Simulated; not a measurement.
## Simulated STM of Pb(211)

What would an STM show on Pb(211) at several biases?

Method: plane-wave DFT, PBE-D3(BJ), built-in PAW, in the first sound run; inputs show where later runs differ.

### 1. Set-up

The cell holds 9 atoms: 9 Pb. Cell: a = 3.500 Å, b = 8.574 Å, c = 25.083 Å, α = 90.0°, β = 90.0°, γ = 90.0°. Vacuum lies along c.

### 2. Relaxing the slab

The structure is relaxed first, because levels and dipoles at a surface follow the positions of the outer atoms.

Contents of input.yaml:

```yaml
crystal:
  lattice:
    - [3.50017857, 0.0, 0.0]
    - [0.0, 8.5736515, 0.0]
    - [0.0, 0.0, 25.0833161512]
  atoms:
    - { symbol: Pb, position: [0.5, 0.0, 0.338870664] }
    - { symbol: Pb, position: [0.0, 0.66666667, 0.379152998] }
    - { symbol: Pb, position: [0.5, 0.33333333, 0.419435332] }
    - { symbol: Pb, position: [0.0, 0.0, 0.459717666] }
    - { symbol: Pb, position: [0.5, 0.66666667, 0.5] }
    - { symbol: Pb, position: [0.0, 0.33333333, 0.540282334] }
    - { symbol: Pb, position: [0.5, 0.0, 0.580564668] }
    - { symbol: Pb, position: [0.0, 0.66666667, 0.620847002] }
    - { symbol: Pb, position: [0.5, 0.33333333, 0.661129336] }
kpoints:
  mp_grid: { grid: [8, 4, 1] }
hamiltonian:
  xc: pbe
  dispersion: d3bj
scf:
  occupations: { method: fermi_dirac, width: 0.1 }
  convergence: { dr2_threshold: 1.0e-08 }
efield:
  axis: 3
  dipole_correction: true
  ramp_position: 0.97
  ramp_width: 0.06
relax:
  f_tol: 0.015
  max_steps: 90
  constraints: [{ sites: [0, 1, 2] }]
output:
  write_potential: true
  write_density: true
  volumetric_format: npy
```

On the command line:

```sh
$ dft run input.yaml --threads 4 --pin off --max-ram 6144MiB --backend cpu --events-out ev --progress --plain --runs-dir out
```

Numbers of over 12 decimals in the logs are rounded to 6 here.

The log of the run:

```text
Engine: dft, x86_64-unknown-linux-gnu
Pseudopotentials: kind: paw
Pseudopotential: Pb, paw, valence charge 14, recommended cutoff 420 eV (normal), Pb.paw
Functional definition: PBE
  parameter kappa = 0.804
  parameter beta = 0.066725
  exchange = pbe_x(kappa = kappa, mu = beta*pi^2/3)
  correlation = pbe_c(beta = beta)
Crystal: 9 atoms, lattice volume = 752.733 Å³
Basis set: ecut = 420 eV, 14713 PW (Γ), exchange–correlation on 48×120×360 points (8 copies of the dense FFT grid, shifted against one another)
Bands: 76, of which v1, the nominal top of the filled ones, is band 63 counted from 1 (62 counted from 0)
Symmetry: 2 space group operations
k-points: 15 of 32 (time reversal used)
Non-local potential: Pb, projectors of the file, l = 0: 2, l = 1: 2, l = 2: 2, l = 3: 2
PAW form: soft (Blöchl's): semilocal exchange-correlation on the pseudo side does not see the compensation charge
PAW one-centre angular grid: Pb, 590 points (default); XC on 64 Gauss nodes
Initial density: superposition of atomic densities (neutral atoms: chi_scale 0, normalization atom), corrected by the library's trained network
Initial wavefunctions: pseudopotential atomic-orbital guess
Functional: x = pbe(κ = 0.804, μ = 0.219515), c = pbe(β = 0.066725)
SCF iter   1: F=—  HF=-107159.162254 eV  |F-HF|=—  |Δ(HF+E_count)|=         —  Δρ=9.07e-4  dr2=1.77e-2  ethr=1.77e-3  p=0.000 e·Å  D=5.35e-10 V/Å  ΔV_dip=-0.00 eV  dr2_dipole=1.58e-8  V_vac-E_F(+/−)=3.68/3.68 eV  ⟨swp⟩=8.9  Hψ=4835  notcnv=0
efield: sawtooth ramp at fractional position 0.9700 (set: `efield.ramp_position`, or a place that a band, a saddle search or an elastic batch's reference lends), width 0.0600; the density the first Hamiltonian is built on has a dipole p = 0.000 e·Å; the dipole correction subtracts the counter field D = 5.35e-10 V/Å, which shifts the + side's vacuum level by -0.00 eV against the − side's; the planar-averaged density in the ramp window peaks in size at 9.1e-6 e/Å³
preconditioner: auto → LDOS  [metal: Δε(μ)=0.152 eV  Ē_g=15.599 eV  σ=0.100 eV  W_gap=0.36  n_scr=102 (ndim 8)  ℏωp=15.2 eV  f_vac=0.571  D(μ)=4.58/eV (n_scr^D=18)  β→1.0]
SCF iter   2: F=—  HF=-107159.165072 eV  |F-HF|=—  |Δ(HF+E_count)|=   2.82e-3  Δρ=3.79e-4  dr2=1.59e-3  ethr=1.41e-5  p=-0.000 e·Å  D=-4.21e-7 V/Å  ΔV_dip=0.00 eV  dr2_dipole=3.47e-8  V_vac-E_F(+/−)=3.72/3.72 eV  ⟨swp⟩=2.4  Hψ=2403  notcnv=0  defer=13
SCF iter   3: F=—  HF=-107159.165142 eV  |F-HF|=—  |Δ(HF+E_count)|=   6.99e-5  Δρ=2.09e-4  dr2=5.71e-4  ethr=1.26e-6  p=-0.000 e·Å  D=-2.19e-7 V/Å  ΔV_dip=0.00 eV  dr2_dipole=1.61e-9  V_vac-E_F(+/−)=3.72/3.72 eV  ⟨swp⟩=2.1  Hψ=2112  notcnv=0  defer=13
SCF iter   4: F=—  HF=-107159.165021 eV  |F-HF|=—  |Δ(HF+E_count)|=   1.21e-4  Δρ=5.72e-5  dr2=4.28e-5  ethr=4.53e-7  p=-0.000 e·Å  D=-3.15e-7 V/Å  ΔV_dip=0.00 eV  dr2_dipole=8.36e-10  V_vac-E_F(+/−)=3.72/3.72 eV  ⟨swp⟩=2.0  Hψ=1915  notcnv=0  defer=13
SCF iter   5: F=—  HF=-107159.164981 eV  |F-HF|=—  |Δ(HF+E_count)|=   4.02e-5  Δρ=1.85e-5  dr2=5.89e-6  ethr=3.40e-8  p=-0.000 e·Å  D=-1.40e-7 V/Å  ΔV_dip=0.00 eV  dr2_dipole=2.31e-11  V_vac-E_F(+/−)=3.72/3.72 eV  ⟨swp⟩=2.4  Hψ=2037  notcnv=0  defer=13
SCF iter   6: F=—  HF=-107159.164953 eV  |F-HF|=—  |Δ(HF+E_count)|=   2.81e-5  Δρ=4.16e-6  dr2=1.77e-7  ethr=4.67e-9  p=-0.000 e·Å  D=-5.22e-8 V/Å  ΔV_dip=0.00 eV  dr2_dipole=1.30e-12  V_vac-E_F(+/−)=3.72/3.72 eV  ⟨swp⟩=2.0  Hψ=2036  notcnv=0  defer=13
SCF iter   7: F=—  HF=-107159.164953 eV  |F-HF|=—  |Δ(HF+E_count)|=   6.68e-8  Δρ=1.10e-6  dr2=1.90e-8  ethr=1.40e-10  p=-0.000 e·Å  D=-2.47e-8 V/Å  ΔV_dip=0.00 eV  dr2_dipole=6.51e-16  V_vac-E_F(+/−)=3.72/3.72 eV  ⟨swp⟩=2.0  Hψ=2101  notcnv=0  defer=13
SCF iter   8: F=-107159.164953 eV  HF=-107159.164953 eV  |F-HF|=2.21e-9  |Δ(HF+E_count)|=   8.19e-9  Δρ=3.69e-7  dr2=1.20e-9  ethr=7.94e-12  p=-0.000 e·Å  D=-6.43e-9 V/Å  ΔV_dip=0.00 eV  dr2_dipole=8.76e-15  V_vac-E_F(+/−)=3.72/3.72 eV  ⟨swp⟩=9.5  Hψ=7577  notcnv=0
SCF 1 converged in 8 iterations: F = -107159.164953 eV  dr2 = 1.20e-9
  greatest PAW one-centre occupation: 0.979 electrons in one spin orbital (limit 2), on the Pb atom at site 8 (counted from 0), in its partial waves of l = 2
relax step   1: F+E_penalty+E_count = -107159.16495316 eV  Δ(F+E_penalty+E_count) = +0.000e0 eV  max|allowed force component| = 1.867e-1 eV/Å  Δτ_max = 0.0000 Å  (8 SCF iters, accepted)
Initial density: handed on by an earlier stage of this run
Initial wavefunctions: those handed on with the density
iter 1 solved again at ethr=3.87e-6 eV; its pass at ethr=3.10e-3 eV (dr2=4.87e-3 eV) is discarded
SCF iter   1: F=—  HF=-107159.183727 eV  |F-HF|=—  |Δ(HF+E_count)|=         —  Δρ=6.56e-4  dr2=4.49e-3  ethr=3.87e-6  p=-0.000 e·Å  D=-1.29e-8 V/Å  ΔV_dip=0.00 eV  dr2_dipole=4.36e-6  V_vac-E_F(+/−)=3.73/3.73 eV  ⟨swp⟩=2.7  Hψ=3982  notcnv=0  defer=14
efield: sawtooth ramp at fractional position 0.9700 (set: `efield.ramp_position`, or a place that a band, a saddle search or an elastic batch's reference lends), width 0.0600; the density the first Hamiltonian is built on has a dipole p = -0.000 e·Å; the dipole correction subtracts the counter field D = -1.29e-8 V/Å, which shifts the + side's vacuum level by +0.00 eV against the − side's; the planar-averaged density in the ramp window peaks in size at 1.4e-7 e/Å³
preconditioner: auto → LDOS  [metal: Δε(μ)=0.132 eV  Ē_g=15.617 eV  σ=0.100 eV  W_gap=0.32  n_scr=102 (ndim 8)  ℏωp=15.2 eV  f_vac=0.576  D(μ)=4.44/eV (n_scr^D=18)  β→1.0]
SCF iter   2: F=—  HF=-107159.183305 eV  |F-HF|=—  |Δ(HF+E_count)|=   4.22e-4  Δρ=2.89e-4  dr2=1.23e-3  ethr=3.56e-6  p=-0.002 e·Å  D=-5.65e-4 V/Å  ΔV_dip=0.01 eV  dr2_dipole=1.77e-4  V_vac-E_F(+/−)=3.74/3.73 eV  ⟨swp⟩=2.2  Hψ=2068  notcnv=0  defer=14
SCF iter   3: F=—  HF=-107159.183176 eV  |F-HF|=—  |Δ(HF+E_count)|=   1.29e-4  Δρ=1.19e-4  dr2=1.91e-4  ethr=9.73e-7  p=-0.002 e·Å  D=-5.37e-4 V/Å  ΔV_dip=0.01 eV  dr2_dipole=6.08e-10  V_vac-E_F(+/−)=3.75/3.73 eV  ⟨swp⟩=2.0  Hψ=2069  notcnv=0  defer=14
SCF iter   4: F=—  HF=-107159.183141 eV  |F-HF|=—  |Δ(HF+E_count)|=   3.51e-5  Δρ=2.51e-5  dr2=6.54e-6  ethr=1.52e-7  p=-0.002 e·Å  D=-4.99e-4 V/Å  ΔV_dip=0.01 eV  dr2_dipole=8.74e-11  V_vac-E_F(+/−)=3.75/3.73 eV  ⟨swp⟩=2.0  Hψ=2087  notcnv=0  defer=14
SCF iter   5: F=—  HF=-107159.183087 eV  |F-HF|=—  |Δ(HF+E_count)|=   5.41e-5  Δρ=1.02e-5  dr2=1.53e-6  ethr=5.19e-9  p=-0.002 e·Å  D=-5.19e-4 V/Å  ΔV_dip=0.01 eV  dr2_dipole=3.69e-8  V_vac-E_F(+/−)=3.75/3.73 eV  ⟨swp⟩=2.0  Hψ=2100  notcnv=0  defer=14
[...]
SCF iter   3: F=—  HF=-107159.189432 eV  |F-HF|=—  |Δ(HF+E_count)|=   9.88e-5  Δρ=8.83e-5  dr2=8.70e-5  ethr=4.06e-7  p=-0.004 e·Å  D=-9.46e-4 V/Å  ΔV_dip=0.02 eV  dr2_dipole=9.70e-7  V_vac-E_F(+/−)=3.76/3.74 eV  ⟨swp⟩=2.0  Hψ=2093  notcnv=0  defer=17
SCF iter   4: F=—  HF=-107159.189388 eV  |F-HF|=—  |Δ(HF+E_count)|=   4.38e-5  Δρ=1.91e-5  dr2=3.75e-6  ethr=6.90e-8  p=-0.004 e·Å  D=-9.24e-4 V/Å  ΔV_dip=0.02 eV  dr2_dipole=1.03e-8  V_vac-E_F(+/−)=3.76/3.74 eV  ⟨swp⟩=2.0  Hψ=2082  notcnv=0  defer=17
SCF iter   5: F=—  HF=-107159.189366 eV  |F-HF|=—  |Δ(HF+E_count)|=   2.22e-5  Δρ=6.29e-6  dr2=5.82e-7  ethr=2.98e-9  p=-0.004 e·Å  D=-9.17e-4 V/Å  ΔV_dip=0.02 eV  dr2_dipole=1.27e-8  V_vac-E_F(+/−)=3.76/3.74 eV  ⟨swp⟩=2.0  Hψ=2084  notcnv=0  defer=17
SCF iter   6: F=—  HF=-107159.189366 eV  |F-HF|=—  |Δ(HF+E_count)|=   7.45e-8  Δρ=1.81e-6  dr2=4.66e-8  ethr=4.62e-10  p=-0.004 e·Å  D=-9.12e-4 V/Å  ΔV_dip=0.02 eV  dr2_dipole=5.24e-9  V_vac-E_F(+/−)=3.76/3.74 eV  ⟨swp⟩=2.0  Hψ=2088  notcnv=0  defer=17
SCF iter   7: F=-107159.189366 eV  HF=-107159.189366 eV  |F-HF|=1.94e-9  |Δ(HF+E_count)|=   2.72e-8  Δρ=4.62e-7  dr2=2.64e-9  ethr=7.94e-12  p=-0.004 e·Å  D=-9.09e-4 V/Å  ΔV_dip=0.02 eV  dr2_dipole=1.77e-10  V_vac-E_F(+/−)=3.76/3.74 eV  ⟨swp⟩=10.3  Hψ=7946  notcnv=0
SCF 3 converged in 7 iterations: F = -107159.189366 eV  dr2 = 2.64e-9
relax step   3: F+E_penalty+E_count = -107159.18936614 eV  Δ(F+E_penalty+E_count) = -6.279e-3 eV  max|allowed force component| = 6.194e-2 eV/Å  Δτ_max = 0.0745 Å  (7 SCF iters, accepted)
[...]
relax step   4: F+E_penalty+E_count = -107159.17768642 eV  Δ(F+E_penalty+E_count) = +1.168e-2 eV  max|allowed force component| = 2.278e-1 eV/Å  Δτ_max = 0.1237 Å  (7 SCF iters, rejected (line search))
[...]
relax step   5: F+E_penalty+E_count = -107159.19115838 eV  Δ(F+E_penalty+E_count) = -1.792e-3 eV  max|allowed force component| = 2.205e-2 eV/Å  Δτ_max = 0.0316 Å  (7 SCF iters, accepted)
SCF iter   1: F=—  HF=-107159.191325 eV  |F-HF|=—  |Δ(HF+E_count)|=         —  Δρ=8.53e-5  dr2=1.28e-4  ethr=7.95e-7  p=-0.004 e·Å  D=-1.06e-3 V/Å  ΔV_dip=0.03 eV  dr2_dipole=2.05e-5  V_vac-E_F(+/−)=3.77/3.74 eV  ⟨swp⟩=3.1  Hψ=2778  notcnv=0  defer=17
efield: sawtooth ramp at fractional position 0.9700 (set: `efield.ramp_position`, or a place that a band, a saddle search or an elastic batch's reference lends), width 0.0600; the density the first Hamiltonian is built on has a dipole p = -0.004 e·Å; the dipole correction subtracts the counter field D = -1.06e-3 V/Å, which shifts the + side's vacuum level by +0.03 eV against the − side's; the planar-averaged density in the ramp window peaks in size at 2.6e-7 e/Å³
preconditioner: auto → LDOS  [metal: Δε(μ)=0.129 eV  Ē_g=15.625 eV  σ=0.100 eV  W_gap=0.31  n_scr=102 (ndim 8)  ℏωp=15.2 eV  f_vac=0.577  D(μ)=4.35/eV (n_scr^D=18)  β→1.0]
SCF iter   2: F=—  HF=-107159.191304 eV  |F-HF|=—  |Δ(HF+E_count)|=   2.07e-5  Δρ=2.88e-5  dr2=1.41e-5  ethr=1.02e-7  p=-0.005 e·Å  D=-1.25e-3 V/Å  ΔV_dip=0.03 eV  dr2_dipole=1.57e-6  V_vac-E_F(+/−)=3.77/3.74 eV  ⟨swp⟩=2.7  Hψ=2283  notcnv=0  defer=17
SCF iter   3: F=—  HF=-107159.191289 eV  |F-HF|=—  |Δ(HF+E_count)|=   1.51e-5  Δρ=1.57e-5  dr2=3.26e-6  ethr=1.12e-8  p=-0.005 e·Å  D=-1.22e-3 V/Å  ΔV_dip=0.03 eV  dr2_dipole=3.24e-8  V_vac-E_F(+/−)=3.77/3.74 eV  ⟨swp⟩=2.0  Hψ=2075  notcnv=0  defer=17
SCF iter   4: F=—  HF=-107159.191259 eV  |F-HF|=—  |Δ(HF+E_count)|=   3.06e-5  Δρ=2.86e-6  dr2=9.04e-8  ethr=2.59e-9  p=-0.005 e·Å  D=-1.21e-3 V/Å  ΔV_dip=0.03 eV  dr2_dipole=2.50e-9  V_vac-E_F(+/−)=3.77/3.74 eV  ⟨swp⟩=2.0  Hψ=2086  notcnv=0  defer=17
SCF iter   5: F=—  HF=-107159.191259 eV  |F-HF|=—  |Δ(HF+E_count)|=   8.21e-8  Δρ=1.36e-6  dr2=2.25e-8  ethr=7.94e-12  p=-0.005 e·Å  D=-1.21e-3 V/Å  ΔV_dip=0.03 eV  dr2_dipole=1.14e-9  V_vac-E_F(+/−)=3.77/3.74 eV  ⟨swp⟩=10.5  Hψ=8504  notcnv=0
SCF iter   6: F=-107159.191259 eV  HF=-107159.191259 eV  |F-HF|=1.40e-9  |Δ(HF+E_count)|=   7.14e-9  Δρ=3.10e-7  dr2=1.32e-9  ethr=7.94e-12  p=-0.005 e·Å  D=-1.20e-3 V/Å  ΔV_dip=0.03 eV  dr2_dipole=1.56e-10  V_vac-E_F(+/−)=3.77/3.74 eV  ⟨swp⟩=9.1  Hψ=7611  notcnv=0
SCF 6 converged in 6 iterations: F = -107159.191259 eV  dr2 = 1.32e-9
relax step   6: F+E_penalty+E_count = -107159.19125886 eV  Δ(F+E_penalty+E_count) = -1.005e-4 eV  max|allowed force component| = 1.346e-2 eV/Å  Δτ_max = 0.0134 Å  (6 SCF iters, accepted)
NSCF: frozen V_eff on 15 k-points
the band table was solved once a step of the walk had ended and its energy, with any forces and stress, was formed, with the checks that follow a solve (5545 applications of the Hamiltonian). They found nothing against the state; the energy, forces and stress were not computed again (output.eigenvalues in the input reference)
SCF converged after 6 iterations
Free energy (F): -107159.191259 eV
Harris-Foulkes:  -107159.191259 eV  (|F-HF|=1.40e-9)
Internal energy: -107159.040740 eV  (E = F + TS)
E sigma→0 (E₀):  -107159.115999 eV
Entropy (-TS):   -0.150519 eV (-16.724 meV/atom)
Fermi energy:    1.574200 eV
Dipole field:    D = -0.001196 V/Å  (p = -0.004975 e·Å, saw-weighted, corrected)
Work function:   Φ+ = 3.7693 eV   Φ− = 3.7394 eV
Levels:          The Fermi level and band energies are counted from a zero that moves with the ramp; work functions are not
--- Per-component energies (eV) ---
  E_band       = -1502.989476
  E_kinetic    = 2595.934821
  E_local      = -91772.612282  (includes V_loc(G=0)·N_el)
  E_nonlocal   = 3145.721759
  E_hartree    = 44364.306942
  E_xc         = -1983.381894
  E_vxc        = -1187.421013  (∫ρ·V_xc dr)
  E_paw        = -93650.324927  (= ΣΔE_a)
  E_vpaw       = -3013.221314  (= ΣTr[D̂ρ^β])
  E_aug_tail   = 0.000435  (compensation charges beyond the density's cutoff)
  E_efield     = 0.000003  (sawtooth field / dipole correction)
  E_vefield    = -0.004045  (∫n·V_field dr)
  E_ewald      = 30143.948898
  E_disp       = -2.634494  (pairwise vdW)
  E_smearing   = -0.150519  (= −TS)
  E_closure    = -0.000000  (closes the sum)
  Σ components = -107159.191259   (vs F -107159.191259, Δ=0.00e0)
--- Forces (eV/Å), atoms counted from 1 ---
  atom   1  Pb     0.00000000    -0.05690632     0.11142700
  atom   2  Pb     0.00000000     0.11057849     0.00623261
  atom   3  Pb     0.00000000    -0.05148269    -0.11249730
  atom   4  Pb     0.00000000     0.00046359    -0.00445342
  atom   5  Pb     0.00000000    -0.00504041    -0.00044150
  atom   6  Pb     0.00000000     0.00335919    -0.01345976
  atom   7  Pb     0.00000000    -0.00823221     0.00415895
  atom   8  Pb     0.00000000     0.00850355    -0.00262376
  atom   9  Pb     0.00000000    -0.00124594     0.01165500
  max |Σ_I F_I| component: 2.75e-6 eV/Å
--- Band table (eV; the first three rows and the last of 15) ---
  k-point 0: bands = [... 59 lower, 0.4271, 0.7612, 1.7845, 1.9698, 2.5325, 3.5746, 3.6690, 4.0822, ... 9 higher]
  k-point 1: bands = [... 59 lower, 0.9123, 1.4148, 1.9682, 2.4502, 2.5513, 3.2919, 3.9109, 4.2362, ... 9 higher]
  k-point 2: bands = [... 59 lower, 0.8181, 1.1763, 2.0762, 2.2150, 3.2877, 3.4589, 4.3667, 4.5548, ... 9 higher]
  k-point 14: bands = [... 59 lower, -0.1797, -0.1411, -0.1342, 0.3740, 0.8077, 1.2584, 2.1110, 2.4021, ... 9 higher]
--- Relaxed structure (6 steps of the walk, 5 accepted, 0 SCFs on fresh bases) ---
  F+E_penalty+E_count = -107159.19125886 eV   max|allowed force component| = 1.346e-2 eV/Å
  atoms:
    - { symbol: Pb, position: [0.5, 0.0, 0.338871] }
    - { symbol: Pb, position: [0.0, 0.66666667, 0.379153] }
    - { symbol: Pb, position: [0.5, 0.33333333, 0.419435] }
    - { symbol: Pb, position: [0.0, -0.00405574, 0.458484] }
    - { symbol: Pb, position: [0.5, 0.661063, 0.499313] }
    - { symbol: Pb, position: [0.0, 0.320014, 0.539396] }
    - { symbol: Pb, position: [0.5, -0.010015, 0.581948] }
    - { symbol: Pb, position: [0.0, 0.644136, 0.618864] }
    - { symbol: Pb, position: [0.5, 0.324375, 0.654890] }
```

Run time: 78 s. Hardware: 4 threads of Intel Xeon Platinum 8375C at 2.90GHz (Ice Lake), shared host; peak memory 1.7 GiB.

Relaxation path:

| step | energy less that of the first step (eV) | largest force component (eV/Å) |
| --- | --- | --- |
| 1 | 0.0000 | 0.1867 |
| 2 | -0.0181 | 0.0784 |
| 3 | -0.0244 | 0.0619 |
| 4 | -0.0127 | 0.2278 |
| 5 | -0.0262 | 0.0220 |
| 6 | -0.0263 | 0.0135 |

Relaxation step 4 was tried and not accepted.

The run keeps the 2 symmetry operations that it works with, so distortions that break them were not tested.

The atoms that moved most (Å):

```
atom     dx      dy      dz  length
 Pb8  0.000  -0.193  -0.050   0.199
 Pb9  0.000  -0.077  -0.156   0.174
 Pb6  0.000  -0.114  -0.022   0.116
 Pb7  0.000  -0.086   0.035   0.093
 Pb5  0.000  -0.048  -0.017   0.051
 Pb4  0.000  -0.035  -0.031   0.047
```

Numbers from this step:

- energy at zero smearing: -107159.1160 eV
- work function, upper face: 3.769 eV
- work function, lower face: 3.739 eV
- dipole along the normal: -0.004975 e·Å
- step between the vacuum levels: 0.03000 eV

The relaxation took 6 steps and lowered the energy by 0.026 eV; the largest force on the free atoms ends at 0.013 eV/Å.

The work function of the upper face is 3.77 eV.

(Continued in part 2 of 3.)

[Logs are printed without paths, hosts, clocks, repeated set-up lines and the standing remarks that a program may print on its own settings, such as how far it seeks lower states.]

[Hosts, paths, dates, database ids (printed as entryN), source tags and the programs' standing remarks are cut or masked in the printed files.]
